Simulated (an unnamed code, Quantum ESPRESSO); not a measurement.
# STM maps of Mg(0001), 3 layers, 2×2 cell, C on a top site, part 2 of 2

What would a tunnelling microscope show on Mg(0001), 3 layers, 2×2 cell, C on a top site at either bias?

Quantum ESPRESSO 7.5; plane-wave DFT, PBE, GBRV ultrasoft pseudopotentials; geometry and cross-check by the unnamed code with PAW datasets.

So far. Step 2 (Relaxation with the unnamed code): The relaxation lowers the energy by 46 meV an atom. Held were the atoms numbered 1, 2, 3 and 4; the forces quoted are those on the free ones. Step 4 (Potential by pp.x): The vacuum slopes by 79 meV/Å, alike on both sides: the field of the images of an uncorrected polar slab, so these levels are no clean work functions.

## (7) Image for the window 0 to 0.5 eV

File ildos1.in:

```
&inputpp
  prefix = 'nscf'
  outdir = './out'
  filplot = 'ildos1.dat'
  plot_num = 10
  emin = -0.6979
  emax = -0.1979
/
```

The run is started by

```sh
$ OMP_NUM_THREADS=1 mpirun -n 4 pp.x -in ildos1.in > ildos1.out
```

Numbers from this step:

- corrugation, 0 to 0.5 eV, current set at 2.5 Å: 0.8127 Å
- corrugation, 0 to 0.5 eV, current set at 3.5 Å: 0.7194 Å
- decay constant κ of the states from 0 to 0.5 eV (the density falls as exp(−2κz)): 1.129 Å⁻¹

Window 0 to 0.5 eV. Table of planar mean of the window's density by height over the top atom:

```tsv
height over the top atom (Å)	planar mean of the window's density (e/Å³)
1.50	0.00148
1.70	9.5e-4
1.90	6.1e-4
2.10	3.9e-4
2.30	2.5e-4
2.50	1.6e-4
2.70	1.0e-4
2.90	6.6e-5
3.10	4.2e-5
3.30	2.7e-5
3.50	1.7e-5
3.70	1.1e-5
3.90	6.8e-6
4.10	4.3e-6
4.30	2.8e-6
4.50	1.8e-6
4.70	1.1e-6
4.90	6.9e-7
```

Density over a1 and a2. Window 0 to 0.5 eV about the Fermi level; constant height, 2.5 Å over the top atom.

Ten even steps from '0' (0.79 × 1e-4 e/Å³) to '9' (5.56 × 1e-4 e/Å³), each cell a mean:
```
999876432110000000000112345689
888876532210000000000011234567
677766543211000000000001123456
555555432211000000000000112234
344444332211000000000000001122
222333222111000000000000000111
111222211110000000000000000001
001111111100000000000000000000
000000000000000000000000000000
000000000000000000000000000000
000000000000000000000000000000
000000000000000000000000000000
000000000000000000000000000000
000000000000000000000001111000
100000000000000000001111111111
111000000000000000011122222222
322110000000000000011223334433
443211100000000000011233445555
654322110000000000011234456676
876543211000000000011234567788
987654321100000000001123467899
998765322100000000001123456899
```
Columns: a1 from 0 to 0.967; rows upwards: a2 from 0 to 0.967.

Tip height over the top atom over a1 and a2. Window 0 to 0.5 eV about the Fermi level; constant current, set by the mean density at 2.5 Å.

Ten even steps from '_' (2.17 Å) to '@' (2.98 Å), each cell a mean:
```
@@@@@@@@%%%%##**++==--::..____________....::--++**##%%%%@@@@
@@@@@@@@%%%%##**++==--::....____________..::--==++**##%%%%@@
%%%%@@%%%%%%##**++==--::....______________....::==++****##%%
####%%%%%%####**++==--::::..________________....::--==++**##
****######******++==--::::..____________________..::--====++
==++++++**++++++====--::....______________________....::--==
----============----::::....__________________________..::::
..::::------------::::....______________________________....
........::::::::::........__________________________________
________..............______________________________________
____________________________________________________________
____________________________________________________________
______________________________________......................
....________________________________......::::::::::::::::..
::::......________________________....::::----==========----
==----::....______________________..::::--======++++++++++==
++++==----::..____________________..::----==++++************
##****++==--::....________________..::--====++**############
%%####**++==--::....______________..::--==++****##%%%%%%%%%%
@@%%%%####**++--::....____________....::--==++**##%%%%@@@@@@
@@@@@@%%####**==--::....____________..::--==++**##%%%%@@@@@@
@@@@@@@@%%##**++==--::....__________....::--==**####%%@@@@@@
```
Columns: a1 from 0 to 0.967; rows upwards: a2 from 0 to 0.967.

Density over a1 and a2. Window 0 to 0.5 eV about the Fermi level; constant height, 3.5 Å over the top atom.

Ten even steps from '_' (0.83 × 1e-5 e/Å³) to '@' (4.31 × 1e-5 e/Å³), each cell a mean:
```
@@@@@@%%%%##**====::::....____________....::::====++##%%%%@@
%%@@@@%%%%##**++==--::::....____________....::::====++####%%
%%%%%%%%%%##**++==--::::....______________....::::--==++**##
****######**++++==--::::....________________....::::--====++
==++++++++++++====--::::....____________________....::----==
--==============--::::::......__________________......::::::
::::::----------::::::......________________________........
....::::::::::::::::........____________________________....
__......................____________________________________
____..__..............______________________________________
____________________________________________________________
____________________________________________..__..__________
______________________________________......................
......____________________________..........::::::::::::....
::........________________________......::::::::------::::::
--::::........__________________......::::::----==========--
====--::::....____________________....::::--======++++++++==
++++====--::::....______________......::::--==++++****##****
##****++==--::::....______________....::::--==++**####%%%%%%
%%%%##**++==--::::....____________....::::--==++**##%%%%%%%%
@@@@%%##**++==--::::....__________......::--==++**##%%%%@@@@
@@@@@@%%##**++==--::::..____________....::::--==++##%%%%@@@@
```
Columns: a1 from 0 to 0.967; rows upwards: a2 from 0 to 0.967.

Tip height over the top atom over a1 and a2. Window 0 to 0.5 eV about the Fermi level; constant current, set by the mean density at 3.5 Å.

Values in Å, 12 rows by 16 columns, each cell a mean:
```
3.88 3.87 3.82 3.74 3.63 3.50 3.39 3.30 3.25 3.27 3.34 3.44 3.56 3.69 3.79 3.85
3.81 3.82 3.80 3.74 3.64 3.53 3.43 3.32 3.26 3.24 3.27 3.35 3.45 3.56 3.67 3.76
3.67 3.71 3.71 3.68 3.61 3.52 3.44 3.33 3.27 3.23 3.23 3.26 3.33 3.42 3.51 3.60
3.51 3.56 3.57 3.57 3.52 3.47 3.41 3.32 3.27 3.22 3.22 3.22 3.25 3.30 3.37 3.44
3.36 3.40 3.43 3.44 3.43 3.40 3.34 3.30 3.26 3.23 3.22 3.22 3.22 3.23 3.27 3.30
3.27 3.29 3.31 3.31 3.32 3.30 3.29 3.27 3.26 3.25 3.26 3.26 3.27 3.25 3.26 3.25
3.28 3.27 3.24 3.25 3.24 3.24 3.24 3.26 3.27 3.29 3.32 3.34 3.35 3.35 3.33 3.31
3.39 3.33 3.27 3.25 3.22 3.22 3.22 3.25 3.29 3.33 3.41 3.44 3.47 3.48 3.47 3.44
3.54 3.47 3.40 3.31 3.26 3.23 3.22 3.25 3.31 3.38 3.46 3.53 3.59 3.63 3.63 3.60
3.70 3.63 3.53 3.44 3.34 3.28 3.23 3.25 3.30 3.39 3.49 3.58 3.67 3.73 3.76 3.75
3.83 3.77 3.68 3.57 3.46 3.35 3.28 3.26 3.29 3.37 3.47 3.58 3.70 3.79 3.83 3.85
3.88 3.85 3.78 3.67 3.55 3.44 3.33 3.27 3.27 3.32 3.43 3.54 3.66 3.77 3.84 3.89
```
Columns: a1 from 0 to 0.967; rows upwards: a2 from 0 to 0.967.

## (8) States from -1.5 to 0 eV

File ildos2.in:

```
&inputpp
  prefix = 'nscf'
  outdir = './out'
  filplot = 'ildos2.dat'
  plot_num = 10
  emin = -2.1979
  emax = -0.6979
/
```

The run is started by

```sh
$ OMP_NUM_THREADS=1 mpirun -n 4 pp.x -in ildos2.in > ildos2.out
```

Numbers from this step:

* corrugation, -1.5 to 0 eV, current set at 2.5 Å: 0.8474 Å
* corrugation, -1.5 to 0 eV, current set at 3.5 Å: 0.7294 Å
* decay constant κ of the states from -1.5 to 0 eV (the density falls as exp(−2κz)): 1.204 Å⁻¹

Window -1.5 to 0 eV. The planar mean of the window's density by height over the top atom:

```tsv
height over the top atom (Å)	planar mean of the window's density (e/Å³)
1.50	0.00489
1.70	0.00304
1.90	0.00188
2.10	0.00117
2.30	7.3e-4
2.50	4.5e-4
2.70	2.8e-4
2.90	1.7e-4
3.10	1.1e-4
3.30	6.6e-5
3.50	4.1e-5
3.70	2.5e-5
3.90	1.5e-5
4.10	9.6e-6
4.30	6.0e-6
4.50	3.7e-6
4.70	2.3e-6
4.90	1.4e-6
```

Tip height over the top atom over a1 and a2. Window -1.5 to 0 eV about the Fermi level; constant current, set by the mean density at 2.5 Å.

Ten even steps from '_' (2.14 Å) to '@' (2.98 Å), each cell a mean:
```
@@@@@@@@%%%%##**++==--::..____________..::--==++**##%%%%@@@@
@@@@@@@@%%%%##**++==--::....____________..::--==++**##%%%%@@
%%%%@@%%%%%%##****++==--::..______________..::--==++**####%%
####%%%%%%####**++++==--::..________________..::::--==++**##
****########****++====--::....________________....::--==++++
==++++++**++++++====--::::....__________________....::::--==
----==============----::....________________________....::::
::::::------------::::......____________________________....
........::::::::::........__________________________________
______................______________________________________
____________________________________________________________
__________________________________________..........________
____________________________________........................
......____________________________......::::::------::::::::
--::::....________________________....::::----============--
==----::....____________________....::::--====++++++++++++==
++++==----::....________________....::----==++++************
##****++==--::....______________....::--==++++**######%%####
%%####**++==--::....______________..::--==++****##%%%%%%%%%%
@@%%%%####**++==--::..____________....::--==++**##%%%%@@@@@@
@@@@@@%%####**++--::....____________..::--==++**##%%%%@@@@@@
@@@@@@@@%%##**++==--::....__________....::--++**##%%%%@@@@@@
```
Columns: a1 from 0 to 0.967; rows upwards: a2 from 0 to 0.967.

## (9) The same in the unnamed code

A second code with its own PAW datasets, on the same atoms.

Level of this step: plane-wave DFT, PBE, unnamed-code PAW (unnamed code).

File input.yaml:

```yaml
crystal:
  lattice:
    - [6.42, 0.0, 0.0]
    - [3.21, 5.5598830923, 0.0]
    - [0.0, 0.0, 22.21304]
  atoms:
    - { symbol: Mg, position: [0.0, 0.0, 0.3376395126] }
    - { symbol: Mg, position: [0.0, 0.5, 0.3376395126] }
    - { symbol: Mg, position: [0.5, 0.0, 0.3376395126] }
    - { symbol: Mg, position: [0.5, 0.5, 0.3376395126] }
    - { symbol: Mg, position: [0.3333333333, 0.3333333333, 0.479343522] }
    - { symbol: Mg, position: [0.3443904382, 0.8278047809, 0.455054383] }
    - { symbol: Mg, position: [0.8278047809, 0.3443904382, 0.455054383] }
    - { symbol: Mg, position: [0.8278047809, 0.8278047809, 0.455054383] }
    - { symbol: Mg, position: [0.0, 0.0, 0.5577365054] }
    - { symbol: Mg, position: [-0.0018485546, 0.5009242773, 0.6088811794] }
    - { symbol: Mg, position: [0.5009242773, -0.0018485546, 0.6088811794] }
    - { symbol: Mg, position: [0.5009242773, 0.5009242773, 0.6088811794] }
    - { symbol: C, position: [0.0, 0.0, 0.6509052135] }
kpoints:
  mp_grid: { grid: [12, 12, 1] }
hamiltonian:
  xc: pbe
scf:
  occupations: { method: fermi_dirac, width: 0.05 }
  convergence: { dr2_threshold: 1.0e-08 }
output:
  band_densities:
    - { e_range: [-0.5, 0.0] }
    - { e_range: [0.0, 0.5] }
    - { e_range: [-1.5, 0.0] }
  write_potential: true
  write_density: true
  volumetric_format: npy
```

The run is started by

```sh
$ dft run input.yaml --threads 4 --pin off --max-ram 8192MiB --backend cpu --events-out ev --progress --plain --runs-dir out
```

Run time: 25 s. Hardware: 4 threads; peak memory 2.1 GiB; 99 s of CPU time.

Numbers from this step:

| Quantity | Value |
| --- | --- |
| free energy | -23328.5136 eV |
| energy at zero smearing | -23328.4867 eV |
| smearing term TS | 0.05377 eV |
| Fermi energy | -0.5997 eV |
| corrugation, -0.5 to 0 eV, current set at 2.5 Å | 1.063 Å |
| corrugation, -0.5 to 0 eV, current set at 3.5 Å | 0.8504 Å |
| decay constant κ of the states from -0.5 to 0 eV (the density falls as exp(−2κz)) | 1.176 Å⁻¹ |
| apparent barrier height (κ/0.512)², -0.5 to 0 eV | 5.269 eV |
| corrugation, 0 to 0.5 eV, current set at 2.5 Å | 0.8167 Å |
| corrugation, 0 to 0.5 eV, current set at 3.5 Å | 0.6731 Å |
| apparent barrier height (κ/0.512)², 0 to 0.5 eV | 4.852 eV |
| corrugation, -1.5 to 0 eV, current set at 2.5 Å | 0.8400 Å |
| corrugation, -1.5 to 0 eV, current set at 3.5 Å | 0.6655 Å |
| decay constant κ of the states from -1.5 to 0 eV (the density falls as exp(−2κz)) | 1.198 Å⁻¹ |

Tip height over the top atom over a1 and a2. Window -0.5 to 0 eV about the Fermi level; constant current, set by the mean density at 2.5 Å.

Values in Å, 12 rows by 16 columns, each cell a mean:
```
3.03 3.01 2.93 2.81 2.63 2.41 2.20 2.08 2.03 2.06 2.17 2.37 2.58 2.77 2.91 3.00
2.93 2.95 2.91 2.82 2.67 2.48 2.27 2.11 2.03 2.02 2.06 2.18 2.37 2.57 2.74 2.86
2.74 2.79 2.79 2.73 2.62 2.46 2.28 2.13 2.04 2.00 2.01 2.05 2.16 2.31 2.49 2.64
2.47 2.55 2.58 2.56 2.49 2.37 2.24 2.12 2.04 2.00 1.99 2.00 2.03 2.11 2.22 2.35
2.20 2.27 2.31 2.32 2.29 2.23 2.15 2.08 2.03 2.00 1.99 1.99 2.00 2.02 2.06 2.12
2.05 2.08 2.11 2.12 2.12 2.10 2.07 2.05 2.03 2.02 2.03 2.03 2.03 2.03 2.03 2.04
2.06 2.04 2.03 2.02 2.02 2.02 2.02 2.03 2.05 2.07 2.11 2.14 2.15 2.15 2.12 2.09
2.20 2.12 2.05 2.02 2.00 1.99 2.00 2.03 2.07 2.15 2.24 2.32 2.37 2.38 2.35 2.29
2.48 2.34 2.20 2.09 2.03 2.00 2.00 2.03 2.10 2.21 2.36 2.49 2.59 2.64 2.63 2.58
2.75 2.62 2.46 2.27 2.13 2.04 2.01 2.03 2.10 2.23 2.41 2.59 2.73 2.81 2.84 2.82
2.94 2.84 2.70 2.51 2.30 2.13 2.05 2.03 2.08 2.20 2.39 2.60 2.77 2.89 2.96 2.98
3.03 2.97 2.86 2.70 2.49 2.28 2.11 2.04 2.05 2.13 2.30 2.52 2.73 2.88 2.98 3.03
```
Columns: a1 from 0 to 0.978; rows upwards: a2 from 0 to 0.978.

Tip height over the top atom over a1 and a2. Window -0.5 to 0 eV about the Fermi level; constant current, set by the mean density at 3.5 Å.

Ten even steps from '0' (3.08 Å) to '9' (3.93 Å), each cell a mean:
```
999998776543211011123456788999
999998876543221100122345678899
999988876654321100012234567788
888888776654321100001123456678
777877776554321100000112345566
666777665544321100000011223455
455566555443321100000000112334
344444444433221100000000011123
223333333322211100000000000111
112222222221111000000000000011
111111111111111000011111111000
110000000000000111111112111111
111000000000000111222233332222
221110000000000112233344444333
432211000000000112334455555544
544322110000001122344556666665
665443211000001122345566777777
776654322100000122345667788888
887765432211000122345677888998
998876553321100112345677889999
999887654422110112335567889999
999988765432111111234567889999
```
Columns: a1 from 0 to 0.978; rows upwards: a2 from 0 to 0.978.

## (10) Self-consistent run, with ecutwfc = 32, ecutrho = 256 and conv_thr = 1e-06

A sensitivity test on the input.

Level of this step: plane-wave DFT, PBE, GBRV ultrasoft pseudopotentials (Quantum ESPRESSO 7.5).

File scf.w0.in:

```
&control
  prefix = 'scf.w0'
  outdir = './out'
  pseudo_dir = './pseudo'
  calculation = 'scf'
  tprnfor = .true.
/
&system
  ibrav = 0
  nat = 13
  ntyp = 2
  ecutwfc = 32
  ecutrho = 256
  occupations = 'smearing'
  smearing = 'gaussian'
  degauss = 0.01
/
&electrons
  conv_thr = 1e-06
  mixing_beta = 0.4
  electron_maxstep = 120
  mixing_mode = 'local-TF'
/
ATOMIC_SPECIES
  Mg  24.3050  mg_pbe_v1.4.uspp.F.UPF
  C   12.0110  c_pbe_v1.2.uspp.F.UPF
CELL_PARAMETERS angstrom
  6.42000000000225 0.00000000000000 0.00000000000000
  3.21000000000113 5.55988309229805 0.00000000000000
  0.00000000000000 0.00000000000000 22.21304000000000
ATOMIC_POSITIONS crystal
  Mg  0.000000000000 -0.000000000000 0.337639512600
  Mg  0.000000000000 0.500000000000 0.337639512600
  Mg  0.500000000000 -0.000000000000 0.337639512600
  Mg  0.500000000000 0.500000000000 0.337639512600
  Mg  0.333333333333 0.333333333333 0.479343521971
  Mg  0.344390438236 0.827804780882 0.455054383013
  Mg  0.827804780882 0.344390438236 0.455054383013
  Mg  0.827804780882 0.827804780882 0.455054383013
  Mg  0.000000000000 -0.000000000000 0.557736505412
  Mg  -0.001848554606 0.500924277303 0.608881179429
  Mg  0.500924277303 -0.001848554606 0.608881179429
  Mg  0.500924277303 0.500924277303 0.608881179429
  C   0.000000000000 -0.000000000000 0.650905213455
K_POINTS automatic
  6 6 1 0 0 0
```

The run is started by

```sh
$ OMP_NUM_THREADS=1 mpirun -n 4 pw.x -nk 2 -in scf.w0.in > scf.w0.out
```

The changed values were drawn from a wide range, not chosen for quality; the comparison shows what they did here together.

Beside the run it was changed from:

```tsv
quantity	this run	unchanged run	difference
free energy (eV)	-20609.11	-20609.67	0.56
SCF iterations	13	15
```

The free energy moves by +43 meV an atom.

## (11) Summary of results

```json
{
 "corrugation, -0.5 to 0 eV, current set at 2.5 Å": "1.10 Å",
 "corrugation, -0.5 to 0 eV, current set at 3.5 Å": "0.89 Å",
 "corrugation, 0 to 0.5 eV, current set at 2.5 Å": "0.81 Å",
 "corrugation, 0 to 0.5 eV, current set at 3.5 Å": "0.72 Å",
 "corrugation, -1.5 to 0 eV, current set at 2.5 Å": "0.85 Å",
 "corrugation, -1.5 to 0 eV, current set at 3.5 Å": "0.73 Å"
}
```

**Reading.** The largest range of heights, 1.10 Å, belongs to the window -0.5 to 0 eV. For filled states (-0.5 to 0 eV) the brightest point lies 0.0 Å, in the plane, from a top C atom, and the map's contrast (largest over least) is 15. For empty states (0 to 0.5 eV) the brightest point lies 0.0 Å, in the plane, from a top C atom, and the map's contrast (largest over least) is 7.2. Corrugations from the two codes differ by at most 0.06 Å. The images are Tersoff-Hamann maps for an s-wave tip at heights below those of a real microscope, with no tip-induced band bending.

[Logs are printed without paths, hosts, clocks, repeated set-up lines and the standing remarks that a program may print on its own settings, such as how far it seeks lower states.]

[Hosts, paths, dates, database ids (printed as entryN), source tags and the programs' standing remarks are cut or masked in the printed files.]

[Maps of the electrostatic potential energy from the unnamed code leave out the sawtooth potential of an applied field or a dipole correction, so their vacuum need not be flat; planar profiles and work functions include it.]
